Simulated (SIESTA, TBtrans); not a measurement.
# 5 atomic layers of ZnS(001), S-terminated, between Pt(100) leads (relaxed at zero bias, lead layers held): electron transport, part 3 of 3

Which level of theory is enough for the transmission of 5 atomic layers of ZnS(001), S-terminated, between Pt(100) leads (relaxed at zero bias, lead layers held)? The current runs along the third cell vector; the first and last atoms are layers of the leads.

SIESTA 5.4.2 and TBtrans 5.4.2; PBE, numerical atomic orbitals (DZP), PseudoDojo norm-conserving files converted to PSML; other levels are named step by step (the session's first sound run).

So far, conductance (G₀): step 5 (transmission at zero bias, case PBE, DZP, periodic) 0.239. Also open channels of the lead: step 5 4.12.

### Step 6. Self-consistent junction, 0 V, case basis SZP

This step: PBE, numerical atomic orbitals (SZP), PseudoDojo norm-conserving files converted to PSML; periodic run of the junction (SIESTA 5.4.2).

Changed here: basis SZP. A smaller basis is cheaper as a rule and a larger one more complete; the conductance shows what that is worth. The electrode was run again at this level first.

DEV.fdf reads:

```
SystemLabel DEV
NumberOfAtoms 31
NumberOfSpecies 3
%block ChemicalSpeciesLabel
  1 78 Pt
  2 16 S
  3 30 Zn
%endblock ChemicalSpeciesLabel
LatticeConstant 1.0 Ang
%block LatticeVectors
  3.970000 0.000000 0.000000
  0.000000 3.970000 0.000000
  0.000000 0.000000 32.128591
%endblock LatticeVectors
AtomicCoordinatesFormat Ang
%block AtomicCoordinatesAndAtomicSpecies
  0.000000 0.000000 0.992500 1
  1.985000 1.985000 0.992500 1
  1.985000 0.000000 2.977500 1
  0.000000 1.985000 2.977500 1
  0.000000 0.000000 4.962500 1
  1.985000 1.985000 4.962500 1
  1.985000 0.000000 6.947500 1
  0.000000 1.985000 6.947500 1
  0.000000 -0.000000 8.953699 1
  1.985000 1.985000 8.870599 1
  1.985000 -0.000000 10.840679 1
  -0.000000 1.985000 11.030451 1
  0.000000 0.000000 12.459182 2
  1.985000 0.000000 13.772072 3
  1.985000 1.985000 15.073537 2
  0.000000 1.985000 16.377115 3
  -0.000000 0.000000 17.686420 2
  1.985000 0.000000 19.113939 1
  -0.000000 1.985000 19.306351 1
  0.000000 -0.000000 21.199107 1
  1.985000 1.985000 21.281351 1
  1.985000 -0.000000 23.220651 1
  0.000000 1.985000 23.205612 1
  0.000000 0.000000 25.181091 1
  1.985000 1.985000 25.181091 1
  1.985000 0.000000 27.166091 1
  0.000000 1.985000 27.166091 1
  0.000000 0.000000 29.151091 1
  1.985000 1.985000 29.151091 1
  1.985000 0.000000 31.136091 1
  0.000000 1.985000 31.136091 1
%endblock AtomicCoordinatesAndAtomicSpecies
XC.Functional GGA
XC.Authors PBE
PAO.BasisSize SZP
PAO.EnergyShift 0.01 Ry
PAO.SplitNorm 0.15
Mesh.Cutoff 300 Ry
ElectronicTemperature 300 K
Spin non-polarized
MaxSCFIterations 200
SCF.MustConverge true
SCF.DM.Tolerance 0.0001
SCF.H.Tolerance 0.001 eV
SCF.Mixer.Method Pulay
SCF.Mixer.Weight 0.05
SCF.Mixer.History 10
WriteMullikenPop 1
%block kgrid.MonkhorstPack
  8 0 0 0.0
  0 8 0 0.0
  0 0 2 0.0
%endblock kgrid.MonkhorstPack
%block TS.Elecs
  Left
  Right
%endblock TS.Elecs
%block TS.Elec.Left
  HS ELEC.TSHS
  DM-init bulk
  chemical-potential Left
  semi-inf-direction -A3
  electrode-position 1
  bulk true
  Eta 0.0001 eV
  Out-of-core true
  tbt.Out-of-core false
%endblock TS.Elec.Left
%block TS.Elec.Right
  HS ELEC.TSHS
  DM-init bulk
  chemical-potential Right
  semi-inf-direction +A3
  electrode-position end -1
  bulk true
  Eta 0.0001 eV
  Out-of-core true
  tbt.Out-of-core false
%endblock TS.Elec.Right
%block TS.ChemPots
  Left
  Right
%endblock TS.ChemPots
%block TS.ChemPot.Left
  mu V/2
  contour.eq
    begin
      C-Left
      T-Left
    end
%endblock TS.ChemPot.Left
%block TS.Contour.C-Left
  part circle
  from -150.0 eV + V/2 to -10 kT + V/2
  points 40
  method g-legendre
%endblock TS.Contour.C-Left
%block TS.Contour.T-Left
  part tail
  from prev to inf
  points 10
  method g-fermi
%endblock TS.Contour.T-Left
%block TS.ChemPot.Right
  mu -V/2
  contour.eq
    begin
      C-Right
      T-Right
    end
%endblock TS.ChemPot.Right
%block TS.Contour.C-Right
  part circle
  from -150.0 eV - V/2 to -10 kT - V/2
  points 40
  method g-legendre
%endblock TS.Contour.C-Right
%block TS.Contour.T-Right
  part tail
  from prev to inf
  points 10
  method g-fermi
%endblock TS.Contour.T-Right
TS.Elecs.Neglect.Principal true
TS.Contours.Eq.Pole 2.5 eV
%block TS.Contours.nEq
  neq
%endblock TS.Contours.nEq
%block TS.Contour.nEq.neq
  part line
  from -|V|/2 - 5 kT to |V|/2 + 5 kT
  delta 0.02 eV
  method mid-rule
%endblock TS.Contour.nEq.neq
Diag.ParallelOverK true
SaveElectrostaticPotential true
DM.UseSaveDM true
SolutionMethod diagon
TS.HS.Save true
```

Run with:

```bash
> OMP_NUM_THREADS=1 mpirun -n 4 siesta DEV.fdf > szp.scf0.out
```

The log of the run:

```text
[...]
initatomlists: Number of atoms, orbitals, and projectors:     31   391   922
siesta: k-grid: Number of k-points = 77
Attempting to read DM from file... Failed...
InitMesh: MESH = 48 x 48 x 360 = 829440
[...]
iscf     Eharris(eV)        E_KS(eV)     FreeEng(eV)     dDmax    Ef(eV) dHmax(eV)
[...]
scf:   35  -104631.509863  -104631.509862  -104631.622324  0.000032 -2.027831  0.001710
   scf:   36  -104631.509863  -104631.509863  -104631.622324  0.000021 -2.027854  0.001632
   scf:   37  -104631.509867  -104631.509865  -104631.622324  0.000014 -2.027776  0.001318
   scf:   38  -104631.509864  -104631.509865  -104631.622324  0.000014 -2.027813  0.000548
[...]
SCF Convergence by DM+H criterion
max |DM_out - DM_in|         :     0.0000144123
max |H_out - H_in|      (eV) :     0.0005475031
SCF cycle converged after 38 iterations
siesta:         Total = -104631.509865
siesta:         Fermi =      -2.027813
Job completed
```

It took 4.1 min on 4 MPI ranks of Arm Neoverse V1, shared host; peak memory 1.1 GiB.

Numbers from this step:

```yaml
free_energy: -104631.6223 eV
fermi_energy: -2.028 eV
orbitals: 391
lead_step: -0.01500 eV
```

Counted from each run's Fermi level, the end layer's on-site energies lie 0.015 eV from those of the bulk electrode, a small step on average. The largest force on an atom between the electrode layers is 0.49 eV/Å.

### Step 7. Transmission at zero bias, case basis SZP

This step: PBE, numerical atomic orbitals (SZP), PseudoDojo norm-conserving files converted to PSML; Hamiltonian of the periodic cell between leads' self-energies (TBtrans 5.4.2).

TBT.fdf reads:

```
TS.Voltage 0 eV
TBT.HS DEV.TSHS
%block TBT.k
  14 0 0 0.0
  0 14 0 0.0
  0 0 1 0.0
%endblock TBT.k
%block TBT.Contour.line
  from -1.02 eV to 1.02 eV
  delta 0.04 eV
  method mid-rule
%endblock TBT.Contour.line
TBT.T.Bulk true
TBT.DOS.Gf true
TBT.T.Eig 0
TBT.Elecs.Eta 0.0001 eV
%include DEV.fdf
```

Run with:

```bash
> OMP_NUM_THREADS=1 mpirun -n 4 tbtrans TBT.fdf > szp.tbt0.out
```

The log of the run:

```text
[set-up: chosen lines alone; mixer, timer, moment and ruler lines and repeats of a warning are left out throughout]
                           *  WELCOME TO TBtrans  *
reinit: Reading from file TBT.fdf
reinit: System Label: DEV
tbt: Number of transport k-points = 100
tbt: Electronic temperature (reference)             =  300.0000 K
tbt: No applied bias
tbt:           >> Electrodes <<
tbt: >> Left
tbt:   Chemical shift                               =    0.000000 eV
tbt:   Electronic temperature                       =  300.000000 K
[...]
tbt:   Electronic temperature                       =  300.000000 K
tbt:   Electrode self-energy imaginary Eta          =  0.1000E-03 eV
ts:              >> TBtrans contour <<
 Left principal cell is perfect!
 Right principal cell is perfect!
Region (15): [A]-device
  [ 9 -- 23 ]
  [ 1 -- 8 ]
  [ 9 -- 14 ]
  [ 24 -- 31 ]
  [ 17 -- 23 ]
Region (3): [TRI] device region
tbt: [memory] sum of electrode and sparse: 6.819 MB
tbt: Estimated file size of DEV.TBT.nc: 7.674 MB
[...]
Currents (ensure entire Fermi function window):
Left -> Right, V [V] / I [A]:  0.00000     V /  0.00000     A
Left -> Right, V [V] / P [W]:  0.00000     V /  0.00000     W
```

It took 3 min on 4 MPI ranks; peak memory 0.2 GiB.

This step gave:

```yaml
transmission_at_the_fermi_level: 0.1976
open_channels_of_the_lead: 4.175
conductance: 0.1795 G₀
conductance_per_area: 8.83e13 S/m²
```

One spin. The transmission by energy, zero at the Fermi level:

| energy (eV) | transmission |
| --- | --- |
| -1.000 | 0.0377 |
| -0.920 | 0.0342 |
| -0.800 | 0.0417 |
| -0.720 | 0.0595 |
| -0.600 | 0.0539 |
| -0.520 | 0.0596 |
| -0.440 | 0.0775 |
| -0.320 | 0.116 |
| -0.240 | 0.150 |
| -0.160 | 0.193 |
| -0.040 | 0.163 |
| 0.000 | 0.198 |
| 0.040 | 0.177 |
| 0.160 | 0.139 |
| 0.240 | 0.121 |
| 0.320 | 0.137 |
| 0.440 | 0.0961 |
| 0.520 | 0.0746 |
| 0.600 | 0.0558 |
| 0.720 | 0.0493 |
| 0.800 | 0.0475 |
| 0.920 | 0.0473 |
| 1.000 | 0.0481 |

The conductance is 0.180 G0, 25 % under that of the case PBE, DZP, periodic. Per area that is a resistance of 0.0113 Ω µm².

### Step 8. The ladder of levels

This step: transmission of one junction over levels of basis, functional and code, with cost (SIESTA post-processed).

The levels are set side by side. They share one geometry, unless a row names other leads, so they differ by the settings that each row names.

Times from shared hosts. Ladder, by row:

| level | program | T at E_F, sum over listed spins | conductance (G0) | r.m.s. of T(E) from the first row | core-minutes, all zero-bias steps |
| --- | --- | --- | --- | --- | --- |
| PBE, DZP, periodic | TBtrans | 0.2534 | 0.2388 | 0 | 75.5 |
| basis SZP | TBtrans | 0.1976 | 0.1795 | 0.06189 | 29.44 |

1e-10 stands for smaller values and for energies where a level's lead has no channel. The transmission by energy, zero at the Fermi level:

| energy (eV) | PBE, DZP, periodic | basis SZP |
| --- | --- | --- |
| -1.000 | 0.0531 | 0.0377 |
| -0.920 | 0.0516 | 0.0342 |
| -0.880 | 0.0504 | 0.0367 |
| -0.800 | 0.0577 | 0.0417 |
| -0.720 | 0.0826 | 0.0595 |
| -0.640 | 0.0682 | 0.0489 |
| -0.600 | 0.0760 | 0.0539 |
| -0.520 | 0.0845 | 0.0596 |
| -0.440 | 0.116 | 0.0775 |
| -0.360 | 0.138 | 0.0973 |
| -0.320 | 0.166 | 0.116 |
| -0.240 | 0.203 | 0.150 |
| -0.160 | 0.246 | 0.193 |
| -0.120 | 0.230 | 0.164 |
| -0.040 | 0.225 | 0.163 |
| 0.000 | 0.253 | 0.198 |
| 0.040 | 0.236 | 0.177 |
| 0.120 | 0.225 | 0.149 |
| 0.160 | 0.217 | 0.139 |
| 0.240 | 0.176 | 0.121 |
| 0.280 | 0.214 | 0.126 |
| 0.320 | 0.201 | 0.137 |
| 0.360 | 0.168 | 0.106 |
| 0.440 | 0.126 | 0.0961 |
| 0.480 | 0.170 | 0.0930 |
| 0.520 | 0.157 | 0.0746 |
| 0.600 | 0.137 | 0.0558 |
| 0.640 | 0.133 | 0.0531 |
| 0.720 | 0.132 | 0.0493 |
| 0.800 | 0.135 | 0.0475 |
| 0.880 | 0.142 | 0.0468 |
| 0.920 | 0.146 | 0.0473 |
| 1.000 | 0.157 | 0.0481 |

### Step 9. Outcome

```
conductance, PBE, DZP, periodic                                                      : 0.239 G₀
conductance, basis SZP                                                               : 0.180 G₀
largest force component left on a free atom in the relaxation shown, at its settings : 0.0598 eV/Å
```

**Reading.** The conductance is 0.239 G0 by PBE, DZP, periodic and spans 0.180 (basis SZP) to 0.239 G0 (PBE, DZP, periodic) over the 2 levels of the ladder counted here; side tests aren't counted. So the choice matters moderately. In the case PBE, DZP, periodic the junction passes 5.8 % of what the lead's channels allow. Among rungs that give a conductance the cost spans 29 to 76 core-minutes on shared hosts, where costs within about 30 % count as alike and the number of cycles enters too; no other level comes within 10 % of the conductance by PBE, DZP, periodic. In the case basis SZP T(E) doesn't run one way near the Fermi level; it lies from 0.16 to 0.20 within 0.08 eV. The transverse mesh and the energy step were not refined, so the conductance is not shown to be converged. The barrier is strained to the lead's lattice, with one termination and registry; semilocal functionals give it too small a gap. Spin-orbit coupling is left out. Of the session's 8 records, 1 is not shown: repeated electrode runs and relaxations, cycles of the same form as earlier ones, some side tests of settings, or summaries that rest on unsound runs.

[Logs are printed without paths, hosts, clocks, repeated set-up lines and the standing remarks that a program may print on its own settings, such as how far it seeks lower states.]

[Hosts, paths, dates, database ids (printed as entryN), source tags and the programs' standing remarks are cut or masked in the printed files.]

[The hand estimate by Mott's formula is printed only where it lies within 25 % of the full integral.]
